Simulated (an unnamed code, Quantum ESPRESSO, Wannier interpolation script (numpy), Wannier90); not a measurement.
# Do two codes agree on the Hall response of 1T PtSSe monolayer?, part 2 of 2

Aim: run one cell of 1T PtSSe monolayer through two programs and see how far the Hall conductivities agree, and at what cost.

unnamed code, and Quantum ESPRESSO with Wannier90; PBE, plane waves, spinors with spin–orbit coupling; Wannier interpolation.

So far. Step 7 (Berry-phase sums): On the meshes from coarse to fine the spin Hall component z:xy at 100 K reads -0.061, -0.062 and -0.062 (hbar/e) e²/h. The value is small. Step 8 (SCF on spinors, Quantum ESPRESSO): The run, held to time reversal, converged; its Fermi energy lies at 0.39 eV on this program's zero.

**9. Non-self-consistent run**

Level of this step: PBE plane-wave DFT on spinors with spin-orbit coupling, PseudoDojo norm-conserving fully relativistic potentials (Quantum ESPRESSO).

This interface needs every point of a uniform mesh, without symmetry, and many empty states for the outer window.

The input, nscf.in:

```
&control
  calculation = 'nscf', prefix = 'w', outdir = './tmp', pseudo_dir = './pseudo', verbosity = 'low'
/
&system
  ibrav = 0, nat = 3, ntyp = 3
  ecutwfc = 73
  occupations = 'smearing', smearing = 'fd', degauss = 0.003675
  nbnd = 112
  noncolin = .true., lspinorb = .true.
  nosym = .true., noinv = .true.
/
&electrons
  conv_thr = 1e-09, mixing_beta = 0.4, mixing_mode = 'plain', electron_maxstep = 100, diago_full_acc = .true.
/
CELL_PARAMETERS angstrom
 3.66069262 0.00000000 -0.00000000
 -1.83034631 3.17025281 0.00000000
 -0.00000000 0.00000000 15.86000000
ATOMIC_SPECIES
 Pt 1.0 Pt.upf
 S 1.0 S.upf
 Se 1.0 Se.upf
ATOMIC_POSITIONS crystal
 Pt 0.00000000 -0.00000000 0.50275562
 S 0.33333333 0.66666667 0.57868319
 Se 0.66666667 0.33333333 0.41856118
K_POINTS crystal
16
 0.0000000000 0.0000000000 0.0000000000 0.06250000
 0.0000000000 0.2500000000 0.0000000000 0.06250000
 0.0000000000 0.5000000000 0.0000000000 0.06250000
 ... (the rest of the uniform mesh)
```

Run with:

```console
$ OMP_NUM_THREADS=1 mpirun -n 4 pw.x -nk 4 -in nscf.in > nscf.out
```

Log:

```text
[excerpt: banner, timings and solver notes left out]
[banner, memory and clock lines left out]
     bravais-lattice index     =            0
     lattice parameter (alat)  =       6.9177  a.u.
     unit-cell volume          =    1242.1011 (a.u.)^3
     number of atoms/cell      =            3
     number of atomic types    =            3
     number of electrons       =        40.00
     number of Kohn-Sham states=          112
     kinetic-energy cutoff     =      73.0000  Ry
     charge density cutoff     =     292.0000  Ry
[...]
12.5432  12.5482  12.9134  12.9211  12.9884  12.9997  13.3488  13.3583
    13.5657  13.5669  14.7811  14.8554  15.1998  15.2853  15.5135  15.5555
    15.6953  15.8290  16.4517  16.4711  16.6919  16.7052  17.0281  17.0996
    17.3594  17.3762  17.8567  17.8727  18.2822  18.3170  19.3495  19.4153
    19.7758  19.8480  19.9672  20.0337  20.1868  20.2187  20.7750  20.8052
     the Fermi energy is     0.2645 ev
     (compare with:     0.3930 eV, computed in scf)
     XML data file, pseudopotentials, collected wavefunctions
```

**10. Overlaps, projections and spin matrices**

Overlaps between neighbouring points give spreads and the position operator; the spin matrices serve the spin current.

The input, pw2wan.in:

```
&inputpp
  outdir = './tmp', prefix = 'w', seedname = 'w'
  write_mmn = .true., write_amn = .true., write_spn = .true., spn_formatted = .true.
/
```

Run with:

```console
$ OMP_NUM_THREADS=1 mpirun -n 4 pw2wannier90.x -in pw2wan.in > pw2wannier90.out
```

Log:

```text
[excerpt: banner, timings and solver notes left out]
[banner, memory and clock lines left out]
     Reading nscf_save data
     ./tmp/w.save/
     IMPORTANT: XC functional enforced from input :
     Exchange-correlation= PBE
                           (   1   4   3   4   0   0   0)
     Any further DFT definition will be discarded
     Please, verify this is what you really want
     Reading collected, re-writing distributed wavefunctions
      Spin CASE ( non-collinear )
  Wannier mode is: standalone
  -----------------
  *** Reading nnkp
  -----------------
[...]
0.000000    0.000000    2.178214  2  1  1    1.000000
[... cut ...]
  *** Compute  A projections
  Number of local k points =       16
  AMN calculated
  ---------------
  *** Compute  M
  ---------------
  Number of local k points =       16
  MMN calculated
  ------------------
  *** Compute  Spin
  ------------------
  Number of local k points =       16
  SPIN calculated
  *** Orbital terms are not computed
  *** SHC terms are not computed
  ----------------
  *** Write bands
  ----------------
  *** Plot info is not printed
  *** Parity info is not printed
  ------------
  *** Stop pp
  ------------
     Internal routines:
     Internal routines:
```

**11. Wannier90**

The subspace is chosen for smoothness across the zone with the frozen states kept; with no localisation steps the functions are the projections of the trial orbitals on that subspace.

The input, w.win:

```
num_wann = 28
num_bands = 94
exclude_bands = 1-18
dis_win_max = 19.37
dis_froz_max = 4.15
dis_num_iter = 40
dis_conv_tol = 1e-7
dis_mix_ratio = 0.8
num_iter = 0
conv_tol = 1e-6
conv_window = 4
num_print_cycles = 50
guiding_centres = true
spinors = true
spn_formatted = true
write_u_matrices = true
begin projections
f=0.000000,-0.000000,0.502756:s;d
f=0.333333,0.666667,0.578683:s;p
f=0.666667,0.333333,0.418561:s;p
end projections
begin unit_cell_cart
ang
 3.66069262 0.00000000 -0.00000000
 -1.83034631 3.17025281 0.00000000
 -0.00000000 0.00000000 15.86000000
end unit_cell_cart
begin atoms_frac
Pt 0.00000000 -0.00000000 0.50275562
S 0.33333333 0.66666667 0.57868319
Se 0.66666667 0.33333333 0.41856118
end atoms_frac
mp_grid = 4 4 1
begin kpoints
 0.0000000000 0.0000000000 0.0000000000
 0.0000000000 0.2500000000 0.0000000000
 0.0000000000 0.5000000000 0.0000000000
 ... (the rest of the uniform mesh)
end kpoints
```

Run with:

```console
$ OMP_NUM_THREADS=1 mpirun -n 4 wannier90.x w > wannier90.out
```

Log:

```text
[excerpt: banners, tables of k-points and intermediate centres left out]
                                    SYSTEM
                                    ------
                              Lattice Vectors (Ang)
                    a_1     3.660693   0.000000  -0.000000
                    a_2    -1.830346   3.170253   0.000000
                    a_3    -0.000000   0.000000  15.860000
                   Unit Cell Volume:     184.06039  (Ang^3)
                        Reciprocal-Space Vectors (Ang^-1)
                    b_1     1.716392   0.990960   0.000000
[...]
 All done: wannier90 exiting
```

Wannier90's subspace iteration was stopped at its cap, which is common practice; the check of the interpolation is the first test of the model.

Read from the output:

```yaml
gauge_invariant_spread: 28.69 Å²
diagonal_spread: 0.04012 Å²
off_diagonal_spread: 10.30 Å²
total_spread: 39.03 Å²
```

Interpolated by postw90 (geninterp) along a path through the zone, the model misses the run's bands near the Fermi energy by 32 meV r.m.s. (147 meV at most).

**12. Sums over the zone**

The same sums are made on Wannier90's model.

A script takes Wannier90's subspace and gauge as they are, with no iterations of its own, and reads the exact spin matrices. Pairs of states closer than 0.02 eV are damped in the spin and orbital sums (the key broadening serves the optics alone). Meshes are rounded to multiples of the Wannier mesh, and the results are averaged over the point group, which imposes its zeros and equalities. The cell holds 15.9 Å along the normal, vacuum included. Logs give S/cm of that cell; tables and results give the sheet's conductance, and components with a current or field along the normal have no meaning.

The input, berry.in:

```
seed = w
model = wannier90
reduce_mesh = true
fermi_energy = 0.40806
temperature = 100
threads = 4
meshes = 52 52 1  112 112 1  164 164 1
outer_window = -14.7 19.37
frozen_window = -14.7 4.15
broadening = 0.2
plane = -0.5 -0.5 -0.0  1 0 0  0 1 0
plane_points = 61
```

Run with:

```console
$ python berry.py berry.in
```

Log:

```text
Wannier interpolation of Berry-phase quantities

 bands 94, functions 28, k-points 16 (4 4 1), neighbours 8
 states in the outer window: 74 to 92; frozen: 26 to 26
 subspace: Omega_I = 28.6872 A^2 [...]; least singular value of the projections 3.31e-01; [...]; share on the trial orbitals 0.9565
 total spread 39.0251 A^2
   n      centre (A)                     spread (A^2)
   1    0.0000    0.0000    7.3962     1.9054
   2    0.0000    0.0000    7.3962     1.9054
   3    0.0000    0.0000    7.9781     0.9590
   4    0.0000    0.0000    7.9781     0.9590
   5    0.0000   -0.0007    7.9657     0.9757
   6    0.0000   -0.0007    7.9657     0.9757
[...]
sums are averaged over 12 operations of the point group (6 with time reversal)
 model ready after 0 s

 anomalous Hall conductivity at the Fermi level (S/cm)
   mesh            T = 0: yz          zx          xy    |  T: yz          zx          xy       seconds   points summed
   52   52    1          0.0         0.0         0.0  |         0.0         0.0         0.0       1.0      2704
  112  112    1          0.0         0.0         0.0  |         0.0         0.0         0.0       0.5      1280
  164  164    1          0.0         0.0         0.0  |         0.0         0.0         0.0       1.0      2576
 mesh 52 52 1: spin Hall z:xy x:yz y:zx     -11.6      -9.4     -10.1; orbital    -179.8    -124.8     -11.4; Nernst   0.000   0.000   0.000
 mesh 112 112 1: spin Hall z:xy x:yz y:zx     -11.6      -9.4     -10.1; orbital    -179.8    -124.8     -11.4; Nernst   0.000   0.000   0.000
 mesh 164 164 1: spin Hall z:xy x:yz y:zx     -11.6      -9.4     -10.1; orbital    -179.8    -124.8     -11.4; Nernst   0.000   0.000   0.000
 largest part removed by the averaging on the shifted mesh 52 52 1 (noise of model and mesh): ahc 0, shc 0, ohc 0

 at the Fermi level, T = 100 K: states below 22.000, density of states 0.000 /eV a cell
[...]
plasma energies xx yy zz (eV):    0.000    0.000    0.000
[...]
spin Hall conductivity ((hbar/e) S/cm); rows current, columns field
   x         0.4        0.0        0.0
             0.0       -0.4       -9.4
             0.0       10.1        0.0
   y         0.0       -0.4        9.4
            -0.4        0.0        0.0
           -10.1        0.0        0.0
   z         0.0      -11.6        0.0
            11.6        0.0        0.0
             0.0        0.0        0.0
 orbital (atom-centred) Hall conductivity ((hbar/e) S/cm); rows current, columns field
   x        54.7        0.0        0.0
             0.0      -54.7     -124.8
             0.0       11.4        0.0
   y         0.0      -54.7      124.8
           -54.7        0.0        0.0
           -11.4        0.0        0.0
   z         0.0     -179.8        0.0
           179.8        0.0        0.0
             0.0        0.0        0.0
[...]
curvature map on 61 x 61 points: largest |Omega| x y z (A^2)        0.6        0.6        0.6

 done after 4 s
```

Run time: 4.8 s. Hardware: 4 threads; peak memory 0.14 GiB; 12 s of CPU time.

The model follows the run's bands within 2.24 eV of the Fermi energy to 32 meV r.m.s. and 147 meV at worst, inside the 50 and 400 meV that were set as limits.

On the meshes from coarse to fine the spin Hall component z:xy at 100 K reads -0.047, -0.047 and -0.047 (hbar/e) e²/h. The value is small.

**13. The two chains compared**

Potentials: PAW in the unnamed code, norm-conserving in Quantum ESPRESSO. Cutoffs 420 and 993.2 eV, self-consistent meshes 7×7×1 and 7×7×1, smearing 0.05 and 0.05 eV.

| quantity | unnamed code | Quantum ESPRESSO |
| --- | --- | --- |
| spin Hall conductivity ((hbar/e) e²/h) | -0.062 | -0.047 |
| miss along the path near the Fermi energy, r.m.s. (eV) | 0.03732 | 0.0322 |

The runs together. The spin Hall conductivity by shift of the Fermi energy, zero at the neutral filling; values in (hbar/e) e²/h:

```
shift of the Fermi energy (eV)  unnamed  Quantum ESPRESSO
                         -1.50  -0.601            -0.833
                         -1.35  -0.923            -0.836
                         -1.20  -0.354            -0.384
                         -1.05   0.039             0.252
                         -0.95  -0.097             0.865
                         -0.80  -0.145               0.1
                         -0.65  -0.224            -0.047
                         -0.50  -0.062            -0.047
                         -0.35  -0.062            -0.047
                         -0.20  -0.062            -0.047
                         -0.05  -0.062            -0.047
                          0.00  -0.062            -0.047
                          0.05  -0.062            -0.047
                          0.20  -0.062            -0.047
                          0.35  -0.062            -0.047
                          0.50  -0.062            -0.047
                          0.65  -0.062            -0.009
                          0.80  -0.007             0.102
                          0.95  -0.229             -0.11
                          1.05    0.18            -0.723
                          1.20  -0.094            -0.418
                          1.35   -1.19             -1.29
                          1.50   -1.51             -1.15
```

**14. Outcome**

| Item | Value |
| --- | --- |
| spin Hall conductivity, the unnamed code | -0.062 (hbar/e) e²/h |
| spin Hall conductivity, Quantum ESPRESSO | -0.047 (hbar/e) e²/h |
| direct gap between filled and empty bands | open |
| Z₂ index of the sheet | 0 |

In words: The spin Hall conductivities, -0.062 and -0.047, differ by 24 % of the larger, more than the last mesh step of either sum. The cause can lie in the models or in the self-consistent states themselves; these runs don't tell which. The Z₂ index is 0: no edge states are protected by time reversal. The zeros of the two scans lie at different places in the gap, so features outside it appear shifted against each other. Both models are summed by one script on like meshes, so this tests the states and the Wannier functions, not the sum. The spin operators differ too: projected for the unnamed code, exact for Quantum ESPRESSO. The orbital Hall values in the logs, -0.759 and -0.736, use the same shells but different trial orbitals. Only the intrinsic part is computed; wherever there are carriers, scattering adds side-jump and skew parts of either sign.

[Logs and program files are shortened in this print: banners, set-up blocks, solver, clock and traceback lines can be left out without a mark of their own.]

[Logs are printed without paths, hosts, clocks, repeated set-up lines and the standing remarks that a program may print on its own settings, such as how far it seeks lower states.]

[Hosts, paths, dates, database ids (printed as entryN), source tags and the programs' standing remarks are cut or masked in the printed files.]

[Where a cell is said to come from a database of computed structures, the database is the Materials Project.]

[Lattice constants of own cells that a recipe calls measured were typed without a cited source.]

[This study's Quantum ESPRESSO runs used version 7.5.]
